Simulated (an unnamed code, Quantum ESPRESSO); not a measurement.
# 1T-ZrS2, 1 layer: the energy at a withheld member of a series

Method. Quantum ESPRESSO 7.5, PBE, GBRV ultrasoft. Cell and atoms are first relaxed; each strained cell is then held and the atoms relax in it. A periodic run with 15 Å of vacuum in the starting cell gives the vacuum levels, and bands follow along a path. The series steps biaxial strain. Energies count from the lowest.

| biaxial strain | energy (eV) |
| --- | --- |
| -4 % | 0.1145 |
| -3 % | 0.0630 |
| -2 % | 0.0274 |
| -1 % | 0.0067 |
| 0 % | 0.0000 |
| 1 % | 0.0065 |
| 2 % | 0.0252 |
| 3 % | 0.0556 |

**Question.** What is the energy at 4 %?

By hand: The rows at 2 % and 3 % give a slope of (0.0556 − (0.0252))/(3 − (2)) = 0.0304, so a straight line gives 0.0860 eV. A parabola through these and the row at 1 % gives 0.0977 eV.

**Check.** 0.0967 eV. The line misses by −0.0107 and the parabola by +0.0010 eV. The parabola does better.

**Limits.** Semilocal gaps are too small; the 1×1 cell can't ripple over many cells under compression as a free sheet would. No spin-orbit coupling.

Measured cost of this study's runs, whether or not they are used above (PBE, ZrS2, 3 atoms), all on 4 MPI ranks of Intel Xeon Platinum 8488C (Sapphire Rapids), shared host:

| program | run | k-mesh | cutoff | runs | wall time |
| --- | --- | --- | --- | --- | --- |
| Quantum ESPRESSO's pw.x | relaxation of atoms | 12×12×1 | 50 Ry | 9 | 20 to 91 s each |
| Quantum ESPRESSO's pw.x | SCF | 12×12×1 | 40 Ry | 9 | 13 to 16 s each |
| Quantum ESPRESSO's pp.x | post-processing | – | – | 9 | 1.4 to 1.5 s each |
| Quantum ESPRESSO's pw.x | bands at fixed density | – | 40 Ry | 9 | 12 to 15 s each |

Each time is that of one step. Some steps read the files of earlier runs, which need not all be listed here.
